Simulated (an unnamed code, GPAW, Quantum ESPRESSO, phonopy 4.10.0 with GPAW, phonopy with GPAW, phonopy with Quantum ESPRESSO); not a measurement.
# NaIr (Pm-3m): modes at Γ in several programs, part 2 of 2

Aim: the zone-centre modes of NaIr (Pm-3m) from the forces on displaced atoms, in more than one program.

Quantum ESPRESSO 7.5; DFT LDA, scalar-relativistic, plane waves, JTH PAW pseudopotentials (first level; the others are named where they enter).

So far. Step 5 (Force constants by phonopy, Quantum ESPRESSO LDA (own …): The lowest optical mode at Γ lies at 296 cm⁻¹. Step 6 (Relaxing the cell, GPAW LDA): Little changed from the start: no atom moved by 0.005 Å and no cell edge by 0.1 %.

The structure was built from a prototype and need not be the compound's stable phase.

## 8. From forces to phonons, GPAW LDA (own cell)

Level of this step: DFT LDA, scalar-relativistic, plane waves, GPAW PAW setups (phonopy 4.10.0 with GPAW).

phonons.py

```python
import numpy as np
import phonopy

ph = phonopy.load('phonopy_disp.yaml', produce_fc=False, is_nac=False)
f = np.load('forces.npy')
ph.forces = f - f.mean(axis=1, keepdims=True)
ph.produce_force_constants()
ph.symmetrize_force_constants()
ph.run_qpoints([[0, 0, 0]])
print('THz', np.round(ph.qpoints.frequencies[0], 3))
ph.set_irreps([0, 0, 0], degeneracy_tolerance=0.05)
ph.show_irreps()
```

On the command line:

```sh
> python phonons.py
```

Log:

```text
THz [-0.    -0.     0.     8.771  8.771  8.771]

-------------------------------
  Irreducible representations
-------------------------------
q-point: [0. 0. 0.]
Point group: m-3m
Point group at q-point: m-3m

Original rotation matrices:

     1         2         3         4         5         6
 --------  --------  --------  --------  --------  --------
  1  0  0  -1  0  0   0 -1  0   0  1  0  -1  0  0   1  0  0
  0  1  0   0 -1  0   1  0  0  -1  0  0   0 -1  0   0  1  0
  0  0  1   0  0 -1   0  0  1   0  0 -1   0  0  1   0  0 -1

     7         8         9        10        11        12
 --------  --------  --------  --------  --------  --------
  0  1  0   0 -1  0   1  0  0  -1  0  0   0 -1  0   0  1  0
 -1  0  0   1  0  0   0 -1  0   0  1  0  -1  0  0   1  0  0
  0  0  1   0  0 -1   0  0 -1   0  0  1   0  0 -1   0  0  1

    13        14        15        16        17        18
 --------  --------  --------  --------  --------  --------
 -1  0  0   1  0  0   0  1  0   0 -1  0   0  0  1   0  0 -1
  0  1  0   0 -1  0   1  0  0  -1  0  0   1  0  0  -1  0  0
  0  0 -1   0  0  1   0  0 -1   0  0  1   0  1  0   0 -1  0

    19        20        21        22        23        24
 --------  --------  --------  --------  --------  --------
  0  0  1   0  0 -1   0  0  1   0  0 -1   0  0  1   0  0 -1
  0 -1  0   0  1  0  -1  0  0   1  0  0   0  1  0   0 -1  0
  1  0  0  -1  0  0   0 -1  0   0  1  0  -1  0  0   1  0  0

    25        26        27        28        29        30
 --------  --------  --------  --------  --------  --------
  0  0 -1   0  0  1   0  0 -1   0  0  1   0  0 -1   0  0  1
  1  0  0  -1  0  0   0 -1  0   0  1  0  -1  0  0   1  0  0
  0 -1  0   0  1  0  -1  0  0   1  0  0   0  1  0   0 -1  0

    31        32        33        34        35        36
 --------  --------  --------  --------  --------  --------
  0  0 -1   0  0  1   0  1  0   0 -1  0   1  0  0  -1  0  0
[...]
37        38        39        40        41        42
 --------  --------  --------  --------  --------  --------
[...]
43        44        45        46        47        48
 --------  --------  --------  --------  --------  --------
[...]
Transformation matrix:

 1.000  0.000  0.000
 0.000  1.000  0.000
 0.000  0.000  1.000

Rotation matrices after transformation matrix:

     E         i        C4        S4       C4^2       sgh
 --------  --------  --------  --------  --------  --------
[...]
C4        S4       C4^2       sgh       C2        sgd
 --------  --------  --------  --------  --------  --------
[...]
C4^2       sgh       C2        sgd       C3        S6
 --------  --------  --------  --------  --------  --------
[...]
C2        sgd       C3        S6        C4        S4
 --------  --------  --------  --------  --------  --------
[...]
C3        S6        C2        sgd       C3        S6
 --------  --------  --------  --------  --------  --------
[...]
C4        S4        C3        S6        C4        S4
 --------  --------  --------  --------  --------  --------
[...]
0  1  0   0 -1  0   0  0  1   0  0 -1   0  0  1   0  0 -1
  1  0  0  -1  0  0   1  0  0  -1  0  0   0 -1  0   0  1  0

    C3        S6        C2        sgd       C3        S6
 --------  --------  --------  --------  --------  --------
  0 -1  0   0  1  0  -1  0  0   1  0  0   0 -1  0   0  1  0
  0  0  1   0  0 -1   0  0  1   0  0 -1   0  0 -1   0  0  1
 -1  0  0   1  0  0   0  1  0   0 -1  0   1  0  0  -1  0  0

    C2        sgd       C3        S6        C4        S4
 --------  --------  --------  --------  --------  --------
 -1  0  0   1  0  0   0  1  0   0 -1  0   1  0  0  -1  0  0
  0  0 -1   0  0  1   0  0 -1   0  0  1   0  0 -1   0  0  1
  0 -1  0   0  1  0  -1  0  0   1  0  0   0  1  0   0 -1  0

Character table:

  1 (  -0.000): T1u
    ( 3,   0.0) ( 3, 180.0) ( 1,   0.0) ( 1, 180.0) ( 1, 180.0) ( 1,   0.0)
    ( 1,   0.0) ( 1, 180.0) ( 1, 180.0) ( 1,   0.0) ( 1, 180.0) ( 1,   0.0)
    ( 1, 180.0) ( 1,   0.0) ( 1, 180.0) ( 1,   0.0) ( 0,   0.0) ( 0,   0.0)
    ( 1, 180.0) ( 1,   0.0) ( 0,   0.0) ( 0,   0.0) ( 1,   0.0) ( 1, 180.0)
    ( 0,   0.0) ( 0,   0.0) ( 1, 180.0) ( 1,   0.0) ( 0,   0.0) ( 0,   0.0)
    ( 1,   0.0) ( 1, 180.0) ( 0,   0.0) ( 0,   0.0) ( 1,   0.0) ( 1, 180.0)
    ( 0,   0.0) ( 0,   0.0) ( 1, 180.0) ( 1,   0.0) ( 0,   0.0) ( 0,   0.0)
    ( 1, 180.0) ( 1,   0.0) ( 0,   0.0) ( 0,   0.0) ( 1,   0.0) ( 1, 180.0)

  4 (   8.771): T1u
    ( 3,   0.0) ( 3, 180.0) ( 1,   0.0) ( 1, 180.0) ( 1, 180.0) ( 1,   0.0)
    ( 1,   0.0) ( 1, 180.0) ( 1, 180.0) ( 1,   0.0) ( 1, 180.0) ( 1,   0.0)
    ( 1, 180.0) ( 1,   0.0) ( 1, 180.0) ( 1,   0.0) ( 0,   0.0) ( 0,   0.0)
    ( 1, 180.0) ( 1,   0.0) ( 0,   0.0) ( 0,   0.0) ( 1,   0.0) ( 1, 180.0)
    ( 0,   0.0) ( 0,   0.0) ( 1, 180.0) ( 1,   0.0) ( 0,   0.0) ( 0,   0.0)
    ( 1,   0.0) ( 1, 180.0) ( 0,   0.0) ( 0,   0.0) ( 1,   0.0) ( 1, 180.0)
    ( 0,   0.0) ( 0,   0.0) ( 1, 180.0) ( 1,   0.0) ( 0,   0.0) ( 0,   0.0)
    ( 1, 180.0) ( 1,   0.0) ( 0,   0.0) ( 0,   0.0) ( 1,   0.0) ( 1, 180.0)
```

Numbers from this step:

```
highest optical zone-centre mode (no LO-TO term) : 292.6 cm⁻¹
lowest optical zone-centre mode                  : 292.6 cm⁻¹
```

No LO-TO term; unit eigenvectors of the mass-weighted matrix. The modes at Γ (shares of kinetic energy by element, %):

| mode | frequency (cm⁻¹) | symmetry | Ir % | Na % |
| --- | --- | --- | --- | --- |
| 1 | 0.0 | T1u | 89 | 11 |
| 2 | 0.0 | T1u | 89 | 11 |
| 3 | 0.0 | T1u | 89 | 11 |
| 4 | 292.6 | T1u | 11 | 89 |
| 5 | 292.6 | T1u | 11 | 89 |
| 6 | 292.6 | T1u | 11 | 89 |

The highest optical mode goes from 296 cm⁻¹ in the first level to 293 cm⁻¹, in a cell 0.1 % smaller.

## 9. The two compared: Quantum ESPRESSO LDA JTH PAW 50 (own cell) and GPAW LDA 650 (own cell)

Both runs label their modes, so like is set beside like.

Worked out from the results:

| Quantity | Value |
| --- | --- |
| root-mean-square difference | 3.18 cm⁻¹ |
| largest difference | 3.18 cm⁻¹ |

Optical modes, paired by symmetry label. Frequencies side by side, by row:

| q (reciprocal lattice) | mode | Quantum ESPRESSO LDA JTH PAW 50 (own cell) (cm⁻¹) | GPAW LDA 650 (own cell) (cm⁻¹) |
| --- | --- | --- | --- |
| 0 0 0 | 4 | 295.8 | 292.6 |
| 0 0 0 | 5 | 295.8 | 292.6 |
| 0 0 0 | 6 | 295.8 | 292.6 |

The largest difference on the solved modes is 3.2 cm⁻¹, 1.1 % of the first level's highest frequency, on a mode that goes from 296 to 293 cm⁻¹.

## 10. Displaced cells, GPAW LDA szp(dzp)

Atomic orbitals (szp(dzp)) on a grid make a smaller and less complete basis than plane waves.

This step: DFT LDA, scalar-relativistic, numerical atomic orbitals (szp(dzp)), GPAW PAW setups (GPAW 26.7.0).

forces.py

```python
import os
import numpy as np
from ase.io import read, write
from gpaw import GPAW, FermiDirac
from glob import glob
from ase.parallel import parprint, world

def calculator(label):
    return GPAW(mode='lcao', basis='szp(dzp)', h=0.14, xc='LDA', kpts={'size': (14, 14, 14), 'gamma': True},
                occupations=FermiDirac(0.1), convergence={'density': 1e-7}, maxiter=200, txt=label + '.txt')

forces = []
for name in sorted(glob('POSCAR-*')):
    atoms = read(name, format='vasp')
    atoms.calc = calculator(name.replace('POSCAR', 'disp'))
    forces.append(atoms.get_forces())
    parprint(name, 'energy', round(atoms.get_potential_energy(), 6), 'eV  largest force', round(float(abs(forces[-1]).max()), 5), 'eV/A', flush=True)
if world.rank == 0:
    np.save('forces.npy', np.array(forces))
```

POSCAR

```
Ir Na
 1.0000000000000000
     3.1352282999999983    0.0000000000000000    0.0000000000000000
     0.0000000000000000    3.1352282999999983    0.0000000000000000
     0.0000000000000000    0.0000000000000000    3.1352282999999983
 Ir  Na 
   1   1
Direct
  0.0000000000000000  0.0000000000000000  0.0000000000000000
  0.5000000000000000  0.5000000000000000  0.5000000000000000
```

displace.py

```python
import phonopy
from phonopy.interface.calculator import read_crystal_structure, write_supercells_with_displacements

cell, info = read_crystal_structure('POSCAR', interface_mode='vasp')
ph = phonopy.Phonopy(cell, supercell_matrix=[1, 1, 1], primitive_matrix='P')
ph.generate_displacements(distance=0.02)
write_supercells_with_displacements('vasp', ph.supercell, ph.supercells_with_displacements)
ph.save('phonopy_disp.yaml')
print(len(ph.supercells_with_displacements), 'displaced supercells of', len(ph.supercell), 'atoms')
```

On the command line:

```sh
> python displace.py
> mpirun -n 4 gpaw python forces.py
```

Log:

```text

```

The run was cut off at its time limit.

The time allotted to this level ran out, so this level gives no phonons.

## 11. The ladder

Results are set side by side.

Optical modes at the zone centre, no LO-TO term. Levels:

| level | volume (Å³/atom) | highest (cm⁻¹) | median (cm⁻¹) | lowest optical (cm⁻¹) | imaginary modes |
| --- | --- | --- | --- | --- | --- |
| Quantum ESPRESSO LDA JTH PAW 50 (own cell) | 15.41 | 295.8 | 295.8 | 295.8 | 0 |
| GPAW LDA 650 (own cell) | 15.39 | 292.6 | 292.6 | 292.6 | 0 |

The highest mode spans 292.6 to 295.8 cm⁻¹ over the rows.

## 12. Outcome

```json
{
 "space group after relaxation": "Pm-3m",
 "highest and lowest optical mode, Quantum ESPRESSO LDA JTH PAW 50 (own cell)": "296 and 296 cm⁻¹",
 "highest and lowest optical mode, GPAW LDA 650 (own cell)": "293 and 293 cm⁻¹",
 "highest optical zone-centre mode (no LO-TO term) (first level)": "295.8 cm⁻¹"
}
```

**Reading.** With Quantum ESPRESSO LDA the optical modes of NaIr at the zone centre lie at 296 cm⁻¹, so it is stable at Γ. Each in its own relaxed cell, GPAW LDA 650 misses Quantum ESPRESSO LDA JTH PAW 50 by 1.1 % of its highest frequency (root mean square). The levels ran on unlike k meshes (12×12×12 and 14×14×14), which enters the differences in a metal. No phonons were obtained from GPAW LDA szp(dzp). No row of the table has an imaginary mode at the zone centre; other wavevectors were not solved. These are harmonic frequencies at zero temperature: anharmonic shifts and linewidths and thermal expansion are left out. Spin-orbit coupling is left out, which can matter for the heavy elements here. In a metal the frequencies hang on the k mesh and the smearing, most of all near Kohn anomalies. The unnamed code's run uses PAW files made for PBE under another functional. The structure is a hypothetical one, built on a prototype. The electrons are smeared by 0.1 eV in the forces, which acts like an electron temperature; in a metal or semimetal, modes can move by several per cent with it and with the k mesh.

[Host names and launcher messages were left out of these logs when they were recorded.]

[Logs are printed without paths, hosts, clocks, repeated set-up lines and the standing remarks that a program may print on its own settings, such as how far it seeks lower states.]

[Hosts, paths, dates, database ids (printed as entryN), source tags and the programs' standing remarks are cut or masked in the printed files.]
